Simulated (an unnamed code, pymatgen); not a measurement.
## What cell gives these lines?

Radiation: Cu Kα1 X-rays, λ = 1.54056 Å. One phase. Its formula is SrNi2Ti2.

The pattern is calculated, not measured: kinematic powder X-ray diffraction, neutral independent atoms without anomalous dispersion, Lorentz-polarisation factor of an unpolarised beam without monochromator (pymatgen; isotropic B of 0.59 Å² (Sr), 0.86 Å² (Ni) and 0.72 Å² (Ti)). Listed are lines of intensity 0.1 or more between 5° and 85°.

| 2θ (°) | I |
| --- | --- |
| 17.915 | 21.6 |
| 22.042 | 8.2 |
| 28.591 | 9.5 |
| 33.908 | 100.0 |
| 33.945 | 89.8 |
| 36.288 | 11.6 |
| 40.877 | 80.8 |
| 44.957 | 6.0 |
| 46.834 | 12.0 |
| 46.919 | 2.5 |
| 50.506 | 4.8 |
| 54.122 | 45.7 |
| 55.693 | 0.5 |
| 55.794 | 12.1 |
| 59.187 | 23.5 |
| 62.370 | 1.7 |
| 63.789 | 33.9 |
| 63.951 | 0.6 |
| 66.914 | 4.0 |
| 67.027 | 1.5 |
| 69.991 | 9.5 |
| 70.013 | 17.5 |
| 71.353 | 0.9 |
| 71.440 | 5.3 |
| 77.043 | 2.4 |
| 78.676 | 3.2 |
| 78.740 | 0.7 |
| 81.476 | 1.1 |
| 84.359 | 10.6 |

**Task.** Index the lines, give the cell and say what the absences tell of the space group.

The lines index on tetragonal axes, where 1/d² = (h² + k²)/a² + l²/c². Least squares over the listed lines gives 1/a² = 0.051380 and 1/c² = 0.010215 Å⁻².

```
2θ (°)  1/d² obs  hkl  1/d² calc
17.915   0.04086  002    0.04086
22.042   0.06159  101    0.06159
28.591   0.10276  110    0.10276
33.908   0.14331  103    0.14331
33.945   0.14362  112    0.14362
36.288   0.16344  004    0.16344
40.877   0.20552  200    0.20552
44.957   0.24637  202    0.24638
46.834   0.26620  114    0.26620
46.919   0.26711  211    0.26711
50.506   0.30674  105    0.30675
54.122   0.34883  213    0.34883
55.693   0.36773  006    0.36773
55.794   0.36896  204    0.36896
```

(The table shows the first 14 lines; the rest index alike.) Cell: a = 4.4117 Å, c = 9.8943 Å; volume 192.6 Å³.

All indices obey h+k+l=2n, so the lattice is body-centred (I). The space group sets no further condition on zones or rows. Absences alone leave I4, I-4, I4/m, I422, I4mm, I-4m2, I-42m and I4/mmm; intensities must choose among them.

In the model, 2 formula units of SrNi2Ti2 fill the cell, 19.3 Å³ a site, density 5.19 g/cm³.

Structure used (SrNi₂Ti₂, I4/mmm (no. 139)):

```
site   atom    x    y       z  occupancy
  2a     Sr    0    0       0          1
  4d  Ni/Ti  1/2    0     1/4  0.85/0.15
  4e  Ti/Ni  1/2  1/2  0.1547  0.85/0.15
```

A made-up structure: cell and coordinates come from a PBEsol relaxation of a made-up starting structure. For this simulation it was changed by hand, without relaxation: 0.15 of the Ti on site 3 is exchanged with Ni of site 2.

Measured cost of the runs behind these results (SrTi2Ni2), all on 4 threads of Arm Neoverse N1, shared host:

| program | run | level | atoms | k-mesh | cutoff | wall time |
| --- | --- | --- | --- | --- | --- | --- |
| pymatgen | X-ray powder pattern | – | – | – | – | 2 s |
| unnamed code | cell relaxation | PBEsol, spin-polarised | 5 | 9×9×9 | 420 eV | 3.3 min |

[Logs are printed without paths, hosts, clocks, repeated set-up lines and the standing remarks that a program may print on its own settings, such as how far it seeks lower states.]

[A formula made up here can match a known compound.]
